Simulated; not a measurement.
**LuPdO2 in the infinite layer structure: trends of the computed U**

Linear response gives U from how a shell's filling answers a small shift of its potential. The runs below do this for LuPdO2 in the infinite layer structure.

Calculated with an electronic-structure code; functionals named at each step; plane waves, U on orthogonalised atomic orbitals unless named otherwise, collinear spin, no spin–orbit coupling.

## (1) Starting point

The structure is tetragonal, space group P4/mmm (No. 123). The conventional cell has a = 4.015 Å, b = 4.015 Å, c = 2.929 Å, α = 90.00°, β = 90.00°, γ = 90.00°. Lu has 8 O at 2.48 Å nearest. Nearest to Pd lie 4 O at 2.01 Å. Nearest to O lie 2 Pd at 2.01 Å and 4 Lu at 2.48 Å. infinite layer prototype, lattice guessed from radii. Farther neighbours and most contacts between anions are not listed.

This cell was built for the study (infinite layer prototype, lattice guessed from radii), not taken from an experiment; the compound need not form in this structure.

The parent cell was relaxed beforehand under LDA with U = 2 eV on Pd d, ortho-atomic projectors, from parallel moments.

## (2) The reference order

The response depends on the magnetic state, so a state is chosen first, with a typed U.

3 starts were run under PBEsol with U = 1.96 eV on Pd d, ortho-atomic projectors; the order “parallel +” is taken and shown, though another start lies 3.3 meV an atom lower. Energies are taken at zero occupation width. All starts end non-magnetic.

Input file input.yaml:

```yaml
crystal:
  lattice:
    - [4.014962564, 0.0, 0.0]
    - [0.0, 4.014962564, 0.0]
    - [0.0, 0.0, 2.92859462]
  atoms:
    - { symbol: Lu, position: [0.5, 0.5, 0.5] }
    - { symbol: Pd, position: [0.0, 0.0, 0.0], spin: 1.0 }
    - { symbol: O, position: [0.5, 0.0, 0.0] }
    - { symbol: O, position: [0.0, 0.5, 0.0] }
magnetization:
  spin_polarized: true
kpoints:
  mp_grid: { grid: [7, 7, 9] }
hamiltonian:
  xc: pbesol
  hubbard:
    sites: [{ species: Pd, l: d, u_eff: 1.96 }]
    projectors: ortho-atomic
scf:
  occupations: { method: fermi_dirac, width: 0.05 }
output:
  eigenvalues: true
```

Started as:

```bash
$ dft run input.yaml --threads 4 --pin off --max-ram 8192MiB --backend cpu --events-out ev --progress --plain --runs-dir out
```

Numbers of over 12 decimals in the logs are rounded to 6 here.

Output:

```text
Engine: dft, aarch64-unknown-linux-gnu
Pseudopotentials: kind: paw
Pseudopotential: Lu, paw, valence charge 25, recommended cutoff 420 eV (normal), Lu.paw
Pseudopotential: Pd, paw, valence charge 18, recommended cutoff 420 eV (normal), Pd.paw
Pseudopotential: O, paw, valence charge 6, recommended cutoff 420 eV (normal), O.paw
Functional definition: PBEsol
  exchange = pbesol_x
  correlation = pbesol_c
Crystal: 4 atoms, lattice volume = 47.209 Å³
Basis set: ecut = 420 eV, 929 PW (Γ)
Bands: 34, of which v1, the nominal top of the filled ones, is band 28 counted from 1 (27 counted from 0)
Symmetry: 16 space group operations
Space group: P4/mmm (ITA 123), of the structure as read, at distance tolerance 3.6e-5 Å
Magnetic group: BNS 123.339 (UNI 999), of the structure as read, at distance tolerance 3.6e-5 Å
k-points: 50 of 441
Non-local potential: Lu, projectors of the file, l = 0: 3, l = 1: 2, l = 2: 2, l = 3: 3
Non-local potential: Pd, projectors of the file, l = 0: 2, l = 1: 2, l = 2: 2, l = 3: 1
Non-local potential: O, projectors of the file, l = 0: 2, l = 1: 2, l = 2: 1
PAW form: soft (Blöchl's): semilocal exchange-correlation on the pseudo side does not see the compensation charge
PAW frozen core: Lu, regenerated for the run's functional, and the local potential with it (the file was generated under x = pbe(κ = 0.804, μ = 0.219515), c = pbe(β = 0.066725))
PAW frozen core: Pd, regenerated for the run's functional, and the local potential with it (the file was generated under x = pbe(κ = 0.804, μ = 0.219515), c = pbe(β = 0.066725))
[...]
Spin contamination: 0.0000 ħ² per cell (⟨S²⟩ above its minimum at these occupations)
Per-site moments (μB) at R_I (Å): [(1.0064014264909993e-6, 1.024973), (-1.8877810982231964e-6, 0.828086028825), (-1.2079313441986107e-6, 0.828086028825), (-1.2079313440858943e-6, 0.828086028825)]
Free energy (F): -22640.813917 eV
Harris-Foulkes:  -22640.813917 eV  (|F-HF|=1.43e-9)
Internal energy: -22640.803022 eV  (E = F + TS)
E sigma→0 (E₀):  -22640.808470 eV
Entropy (-TS):   -0.010895 eV (-2.724 meV/atom)
Fermi energy:    18.673164 eV
--- Per-component energies (eV) ---
  E_band       = 3.418804
  E_kinetic    = 1286.444574
  E_local      = -8297.212312  (includes V_loc(G=0)·N_el)
  E_nonlocal   = 900.864280
  E_hartree    = 3415.002870
  E_xc         = -531.753446
  E_vxc        = -658.315931  (∫ρ·V_xc dr)
  E_hubbard    = 0.730354  (on-site DFT+U / exact-exchange correction)
  E_vhub       = -7.351145  (the Hubbard potential's part of the band-sum identity)
  E_paw        = -11245.234123  (= ΣΔE_a)
  E_vpaw       = -51.019917  (= ΣTr[D̂ρ^β])
  E_aug_tail   = 0.004978  (compensation charges beyond the density's cutoff)
  E_ewald      = -8171.215464
  E_core_change = 1.565268  (= ΣΔE_core)
  E_smearing   = -0.010895  (= −TS)
  E_closure    = 0.000000  (closes the sum)
  Σ components = -22640.813917   (vs F -22640.813917, Δ=0.00e0)
--- Band table (eV; the first three rows and the last of 100) ---
  k-point 0 ↑: bands = [... 24 lower, 15.1193, 15.1193, 15.1509, 16.6024, 17.1965, 19.3891, 21.8163, 22.1230, ... 2 higher]
  k-point 1 ↑: bands = [... 24 lower, 14.7167, 14.9800, 14.9800, 16.6237, 17.8369, 19.7331, 22.1040, 22.2849, ... 2 higher]
  k-point 2 ↑: bands = [... 24 lower, 14.6524, 14.6524, 15.0862, 16.6609, 19.6079, 20.4929, 22.0491, 23.2929, ... 2 higher]
  k-point 49 ↓: bands = [... 24 lower, 16.3970, 16.9280, 17.3975, 18.9325, 20.8142, 20.8813, 21.5258, 22.3030, ... 2 higher]
Occupation matrices written to <dir>
[key lines of the parts left out:]
SCF converged after 18 iterations
Magnetization: -0.0000 μB (27.5000 up, 27.5000 down)
```

It took 12 s on 4 threads of Arm Neoverse V2, shared host; peak memory 0.71 GiB; 47 s of CPU time.

| start | atoms | final state | energy (meV an atom) |
| --- | --- | --- | --- |
| parallel + | 4 | non-magnetic | 0.0 |
| compensated q=(1/2,1/2,0) +− | 8 | non-magnetic | -3.3 |
| compensated q=(0,1/2,0) +− | 8 | non-magnetic | 0.0 |

No atom keeps a moment above 0.05 μB.

Spin density of the compensated q=(1/2,1/2,0) +− start:

## (3) PBE, q-mesh 2×2×2, isotropic strain to volume × 1.04

A change of volume alters both the overlap and the screening, so U need not stay put.

The cell differs from that of the last finished run.

Input file input.yaml:

```yaml
crystal:
  lattice:
    - [4.0677970777, 0.0, 0.0]
    - [0.0, 4.0677970777, 0.0]
    - [0.0, 0.0, 2.9671331792]
  atoms:
    - { symbol: Lu, position: [0.5, 0.5, 0.5] }
    - { symbol: Pd, position: [0.0, 0.0, 0.0] }
    - { symbol: O, position: [0.5, 0.0, 0.0] }
    - { symbol: O, position: [0.0, 0.5, 0.0] }
kpoints:
  mp_grid: { grid: [6, 6, 6] }
hamiltonian:
  xc: pbe
  hubbard:
    sites: [{ species: Pd, l: d, u_eff: linear-response }]
    projectors: ortho-atomic
    lr: { qmesh: [2, 2, 2] }
scf:
  occupations: { method: fermi_dirac, width: 0.05 }
output:
  eigenvalues: true
magnetization:
  spin_polarized: false
```

Output:

```text
[...]
davidson cushion auto → off  (block headroom 5 ≥ Hubbard manifold empty extent 0; pin scf.eigensolver.cushion to override)
LR-U cycle 1: input U_eff = [0.000] eV
Crystal: 4 atoms, lattice volume = 49.097 Å³
Basis set: ecut = 420 eV, 953 PW (Γ)
Bands: 33, of which v1, the nominal top of the filled ones, is band 28 counted from 1 (27 counted from 0)
Symmetry: 16 space group operations
[...]
k-points: 40 of 216
[...]
SCF iter   1: F=—  HF=-22853.086842 eV  |F-HF|=—  |Δ(HF+E_count)|=         —  Δρ=3.77e-1  dr2=1.52e2  ethr=1.00e-1  ⟨swp⟩=4.1  Hψ=3484  notcnv=0
[...]
SCF iter  17: F=-22841.655160 eV  HF=-22841.655160 eV  |F-HF|=1.09e-11  |Δ(HF+E_count)|=  1.46e-11  Δρ=7.23e-8  dr2=2.08e-12  ethr=1.00e-12  ⟨swp⟩=2.0  Hψ=2435  notcnv=0
SCF 1 converged in 17 iterations: F = -22841.655160 eV  dr2 = 2.08e-12
[...]
LR-U reference ψ shed before the perturbed-orbit SCFs — 0.02 GiB of wavefunction and exchange-operator storage released
NSCF: frozen V_eff on 40 k-points
[...]
DFPT response loops at q = (0, -0.5, 0) (fractional): preconditioner auto → Kerker (q_TF=auto, 2.780 Å⁻¹) (partly filled bands, converged f_vac=0.000); β = 1.00, the filter's whole step (`scf.mixing.beta` (0.50) is not read by the response loops under this deck's `scf.mixing.preconditioner`; to damp them name `kerker` or `kerker_dos`, under which they read `scf.mixing.beta`, and type it under 1.00, their step now; both keys bind the ground state too); Broyden in place of MSR1
[...]
LR-U cycle 1: largest |computed − input| of the U and V asked for = 5.7859 eV
LR-U result after 1 cycle(s), on the 2×2×2 q mesh at shift [0, 0, 0]:
  orbit [1]: n₀ = 8.9632, χ₀ = -0.4035 eV⁻¹, χ = -0.1201 eV⁻¹, U = 5.786 eV (written back: yes)
  q = [0.0000, 0.0000, 0.0000], weight 0.1250: sites [1] shifted on 40 pairs of k-points with 33 bands, 7 passes, the loops' stops and last bands leave some 3.1e-5 eV⁻¹ in χ
[...]
SCF 2 converged in 13 iterations: F = -22839.608269 eV  dr2 = 5.74e-9
SCF converged after 13 iterations
Free energy (F): -22839.608269 eV
[...]
Internal energy: -22839.604351 eV  (E = F + TS)
E sigma→0 (E₀):  -22839.606310 eV
Entropy (-TS):   -0.003918 eV (-0.979 meV/atom)
Fermi energy:    17.824009 eV
[...]
--- Band table (eV; the first three rows and the last of 40) ---
  k-point 0: bands = [... 24 lower, 13.7449, 14.0129, 14.4905, 15.8378, 16.3969, 18.4474, 20.9282, 21.1498, ... 1 higher]
  k-point 1: bands = [... 24 lower, 13.6640, 13.6755, 13.6755, 15.8706, 17.7323, 19.1998, 21.1387, 21.8139, ... 1 higher]
  k-point 2: bands = [... 24 lower, 13.5751, 13.5751, 14.2561, 15.9190, 20.4851, 21.1038, 21.2390, 23.1022, ... 1 higher]
  k-point 39: bands = [... 24 lower, 15.1910, 15.5637, 16.5195, 17.4092, 19.7590, 19.7590, 20.7638, 21.2733, ... 1 higher]
Occupation matrices written to <dir>
```

Run time: 29 s. Hardware: 4 threads; peak memory 0.46 GiB; 1.8 min of CPU time.

Bare and screened response, and U:

| site | electrons | χ₀ (1/eV) | χ (1/eV) | U (eV) |
| --- | --- | --- | --- | --- |
| Pd2 | 8.963 | -0.4035 | -0.1201 | 5.79 |

For Pd2 the on-site elements alone give 1/χ₀ − 1/χ = 5.85 eV, the inverses of the full matrices 5.60 eV, and the program reports 5.79 eV, after an interpolation towards a dense mesh that it makes on unshifted meshes and on single cells of several shells. The state, moments and gap printed next belong to the closing SCF at this U.

Read from the output:

* magnetization: 0 μB
* final state: non-magnetic

U on Pd is 5.79 eV.

Spin is switched off in this run, so a non-magnetic state is imposed, not found.

## (4) PBE, q-mesh 2×2×2, isotropic strain to volume × 1.08

A change of volume alters both the overlap and the screening, so U need not stay put.

The cell differs from that of the last finished run.

Edit input.yaml of step 3 so:

```diff
@@ -2,5 +2,5 @@
   lattice:
-    - [4.0677970777, 0.0, 0.0]
-    - [0.0, 4.0677970777, 0.0]
-    - [0.0, 0.0, 2.9671331792]
+    - [4.1192936467, 0.0, 0.0]
+    - [0.0, 4.1192936467, 0.0]
+    - [0.0, 0.0, 3.0046958147]
   atoms:
```

Output:

```text
[...]
LR-U cycle 1: input U_eff = [0.000] eV
Crystal: 4 atoms, lattice volume = 50.985 Å³
Basis set: ecut = 420 eV, 987 PW (Γ)
Bands: 33, of which v1, the nominal top of the filled ones, is band 28 counted from 1 (27 counted from 0)
Symmetry: 16 space group operations
[...]
k-points: 40 of 216
[...]
SCF iter   1: F=—  HF=-22853.183708 eV  |F-HF|=—  |Δ(HF+E_count)|=         —  Δρ=3.81e-1  dr2=1.64e2  ethr=1.00e-1  ⟨swp⟩=4.1  Hψ=3499  notcnv=0
[...]
SCF iter  17: F=-22841.692122 eV  HF=-22841.692122 eV  |F-HF|=3.64e-12  |Δ(HF+E_count)|=  3.64e-12  Δρ=9.74e-8  dr2=5.15e-12  ethr=1.00e-12  ⟨swp⟩=2.0  Hψ=2436  notcnv=0
SCF 1 converged in 17 iterations: F = -22841.692122 eV  dr2 = 5.15e-12
[...]
LR-U cycle 1: largest |computed − input| of the U and V asked for = 5.7197 eV
LR-U result after 1 cycle(s), on the 2×2×2 q mesh at shift [0, 0, 0]:
[...]
SCF 2 converged in 11 iterations: F = -22839.692073 eV  dr2 = 4.12e-8
SCF converged after 11 iterations
Free energy (F): -22839.692073 eV
[...]
Internal energy: -22839.687665 eV  (E = F + TS)
E sigma→0 (E₀):  -22839.689869 eV
Entropy (-TS):   -0.004408 eV (-1.102 meV/atom)
Fermi energy:    17.003076 eV
[...]
--- Band table (eV; the first three rows and the last of 40) ---
  k-point 0: bands = [... 24 lower, 13.0524, 13.3237, 13.7901, 15.0429, 15.6052, 17.4676, 20.0107, 20.2404, ... 1 higher]
  k-point 1: bands = [... 24 lower, 12.9935, 12.9935, 13.0009, 15.0699, 16.8768, 18.2224, 20.2385, 20.8559, ... 1 higher]
  k-point 2: bands = [... 24 lower, 12.9088, 12.9088, 13.5146, 15.1126, 19.5614, 20.1946, 20.2240, 22.0875, ... 1 higher]
  k-point 39: bands = [... 24 lower, 14.4341, 14.7547, 15.6763, 16.7192, 18.8847, 18.8847, 19.7544, 20.3339, ... 1 higher]
Occupation matrices written to <dir>
```

Wall time 32 s (4 threads); peak memory 0.43 GiB.

Site by site:

| site | electrons | χ₀ (1/eV) | χ (1/eV) | U (eV) |
| --- | --- | --- | --- | --- |
| Pd2 | 8.973 | -0.4231 | -0.1227 | 5.72 |

For Pd2 the on-site elements alone give 1/χ₀ − 1/χ = 5.78 eV, the inverses of the full matrices 5.54 eV, and the program reports 5.72 eV, after an interpolation towards a dense mesh that it makes on unshifted meshes and on single cells of several shells. The state, moments and gap printed next belong to the closing SCF at this U.

This step gave:

| Quantity | Value |
| --- | --- |
| magnetization | 0 μB |
| final state | non-magnetic |

U on Pd is 5.72 eV here against 5.79 eV (-1 %) in the run that differs in the volume alone (PBE, q-mesh 2×2×2, isotropic strain to volume × 1.04), at 1.1 times its CPU time.

Spin is switched off in this run, so a non-magnetic state is imposed, not found.

## (5) PBE, q-mesh 2×2×2, from U = 3 eV

The response is now measured on a state that already has a U. Where the value that comes out equals the one put in, U is self-consistent.

input.yaml, the sections that differ from step 4:

```yaml
crystal:
  lattice:
    - [4.014962564, 0.0, 0.0]
    - [0.0, 4.014962564, 0.0]
    - [0.0, 0.0, 2.92859462]
  atoms:
    - { symbol: Lu, position: [0.5, 0.5, 0.5] }
    - { symbol: Pd, position: [0.0, 0.0, 0.0] }
    - { symbol: O, position: [0.5, 0.0, 0.0] }
    - { symbol: O, position: [0.0, 0.5, 0.0] }
hamiltonian:
  xc: pbe
  hubbard:
    sites: [{ species: Pd, l: d, u_eff: linear-response, starting_u: 3.0 }]
    projectors: ortho-atomic
    lr: { qmesh: [2, 2, 2] }
# kpoints, scf, output, magnetization: as in step 4
```

Output:

```text
[...]
LR-U cycle 1: input U_eff = [3.000] eV
Crystal: 4 atoms, lattice volume = 47.209 Å³
Basis set: ecut = 420 eV, 929 PW (Γ)
Bands: 33, of which v1, the nominal top of the filled ones, is band 28 counted from 1 (27 counted from 0)
Symmetry: 16 space group operations
[...]
k-points: 40 of 216
[...]
k-point 0: bands = [... 24 lower, 14.4982, 14.7600, 15.2469, 16.6773, 17.2306, 19.5124, 21.9095, 22.1143, ... 1 higher]
  k-point 1: bands = [... 24 lower, 14.3840, 14.4102, 14.4102, 16.7182, 18.6364, 20.2668, 22.0937, 22.8385, ... 1 higher]
  k-point 2: bands = [... 24 lower, 14.2933, 14.2933, 14.9607, 16.7737, 21.4723, 22.0381, 22.3721, 24.1873, ... 1 higher]
  k-point 39: bands = [... 24 lower, 15.9607, 16.3817, 17.3573, 18.1527, 20.6934, 20.6934, 21.8464, 22.2767, ... 1 higher]
Occupation matrices written to <dir>
[key lines of the parts left out:]
SCF converged after 13 iterations
Free energy (F): -22839.336129 eV
Fermi energy:    18.719438 eV
```

The job ended after 28 s (4 threads; peak memory 0.45 GiB).

The response of each shell:

| site | electrons | χ₀ (1/eV) | χ (1/eV) | U (eV) |
| --- | --- | --- | --- | --- |
| Pd2 | 9.031 | -0.3460 | -0.1098 | 6.16 |

For Pd2 the on-site elements alone give 1/χ₀ − 1/χ = 6.22 eV, the inverses of the full matrices 5.98 eV, and the program reports 6.16 eV, after an interpolation towards a dense mesh that it makes on unshifted meshes and on single cells of several shells. The state, moments and gap printed next belong to the closing SCF at this U.

Numbers from this step:

```yaml
magnetization: 0 μB
final_state: non-magnetic
```

U on Pd is 6.16 eV. No earlier run differs from this one in a single respect, so no shift is read off.

Spin is switched off in this run, so a non-magnetic state is imposed, not found.

## (6) PBE, q-mesh 2×2×2, 0.25 electrons a magnetic atom

Added charge changes the screening, and the filling of the shell where it goes there.

input.yaml, the sections that differ from step 5:

```yaml
total_charge: -0.25
hamiltonian:
  xc: pbe
  hubbard:
    sites: [{ species: Pd, l: d, u_eff: linear-response }]
    projectors: ortho-atomic
    lr: { qmesh: [2, 2, 2] }
scf:
  occupations: { method: fermi_dirac, width: 0.1 }
# crystal, kpoints, output, magnetization: as in step 5
```

Output:

```text
[...]
LR-U cycle 1: input U_eff = [0.000] eV
Crystal: 4 atoms, lattice volume = 47.209 Å³
Basis set: ecut = 420 eV, 929 PW (Γ)
Bands: 34, of which v1, the nominal top of the filled ones, is band 28 counted from 1 (27 counted from 0)
Symmetry: 16 space group operations
[...]
k-points: 40 of 216
[...]
k-point 0: bands = [... 24 lower, 14.4848, 14.7185, 15.2065, 16.6515, 17.2768, 19.4667, 21.8477, 22.0940, ... 2 higher]
  k-point 1: bands = [... 24 lower, 14.3390, 14.4031, 14.4031, 16.6934, 18.6834, 20.2177, 22.0653, 22.7883, ... 2 higher]
  k-point 2: bands = [... 24 lower, 14.2806, 14.2806, 15.0861, 16.7504, 21.4202, 21.9911, 22.4035, 24.2124, ... 2 higher]
  k-point 39: bands = [... 24 lower, 16.0053, 16.4907, 17.4681, 18.0470, 20.7075, 20.7075, 21.8481, 22.2030, ... 2 higher]
Occupation matrices written to <dir>
[key lines of the parts left out:]
SCF converged after 13 iterations
Free energy (F): -22834.694697 eV
Fermi energy:    19.045316 eV
```

It took 28 s on 4 threads; peak memory 0.43 GiB.

Bare and screened response, and U:

| site | electrons | χ₀ (1/eV) | χ (1/eV) | U (eV) |
| --- | --- | --- | --- | --- |
| Pd2 | 9.001 | -0.4296 | -0.1208 | 5.92 |

For Pd2 the on-site elements alone give 1/χ₀ − 1/χ = 5.95 eV, the inverses of the full matrices 5.86 eV, and the program reports 5.92 eV, after an interpolation towards a dense mesh that it makes on unshifted meshes and on single cells of several shells. The state, moments and gap printed next belong to the closing SCF at this U.

Numbers from this step:

| Item | Value |
| --- | --- |
| magnetization | 0 μB |
| final state | non-magnetic |

U on Pd is 5.92 eV. No earlier run differs from this one in a single respect, so no shift is read off.

Spin is switched off in this run, so a non-magnetic state is imposed, not found.

## (7) PBE, q-mesh 2×2×2, from U = 1.5 eV

The response is now measured on a state that already has a U. Where the value that comes out equals the one put in, U is self-consistent.

input.yaml, the sections that differ from step 6:

```yaml
hamiltonian:
  xc: pbe
  hubbard:
    sites: [{ species: Pd, l: d, u_eff: linear-response, starting_u: 1.5 }]
    projectors: ortho-atomic
    lr: { qmesh: [2, 2, 2] }
scf:
  occupations: { method: fermi_dirac, width: 0.05 }
# crystal, kpoints, output, magnetization: as in step 6
# total_charge: removed
```

Output:

```text
[...]
LR-U cycle 1: input U_eff = [1.500] eV
Crystal: 4 atoms, lattice volume = 47.209 Å³
Basis set: ecut = 420 eV, 929 PW (Γ)
Bands: 33, of which v1, the nominal top of the filled ones, is band 28 counted from 1 (27 counted from 0)
Symmetry: 16 space group operations
[...]
k-points: 40 of 216
[...]
k-point 0: bands = [... 24 lower, 14.4997, 14.7617, 15.2488, 16.6867, 17.2349, 19.5170, 21.9131, 22.1203, ... 1 higher]
  k-point 1: bands = [... 24 lower, 14.3862, 14.4133, 14.4133, 16.7274, 18.6404, 20.2693, 22.0991, 22.8421, ... 1 higher]
  k-point 2: bands = [... 24 lower, 14.2950, 14.2950, 15.0076, 16.7829, 21.4729, 22.0419, 22.3749, 24.1909, ... 1 higher]
  k-point 39: bands = [... 24 lower, 15.9841, 16.4097, 17.3931, 18.1517, 20.6966, 20.6966, 21.8508, 22.2791, ... 1 higher]
Occupation matrices written to <dir>
[key lines of the parts left out:]
SCF converged after 13 iterations
Free energy (F): -22839.386136 eV
Fermi energy:    18.723933 eV
```

Run time: 28 s. Hardware: 4 threads; peak memory 0.45 GiB.

The response of each shell:

| site | electrons | χ₀ (1/eV) | χ (1/eV) | U (eV) |
| --- | --- | --- | --- | --- |
| Pd2 | 8.994 | -0.3662 | -0.1137 | 6.01 |

For Pd2 the on-site elements alone give 1/χ₀ − 1/χ = 6.07 eV, the inverses of the full matrices 5.84 eV, and the program reports 6.01 eV, after an interpolation towards a dense mesh that it makes on unshifted meshes and on single cells of several shells. The state, moments and gap printed next belong to the closing SCF at this U.

Read from the output:

- magnetization: 0 μB
- final state: non-magnetic

U on Pd is 6.01 eV here against 6.16 eV (-2 %) in the run that differs in the starting U alone (PBE, q-mesh 2×2×2, from U = 3 eV), at 1.00 times its CPU time.

Spin is switched off in this run, so a non-magnetic state is imposed, not found.

(Continued in part 2 of 3.)

[Logs and program files are shortened in this print: banners, set-up blocks, solver, clock and traceback lines can be left out without a mark of their own.]

[Logs are printed without paths, hosts, clocks, repeated set-up lines and the standing remarks that a program may print on its own settings, such as how far it seeks lower states.]

[Hosts, paths, dates, database ids (printed as entryN), source tags and the programs' standing remarks are cut or masked in the printed files.]

[Where a cell is said to come from a database of computed structures, the database is the Materials Project.]
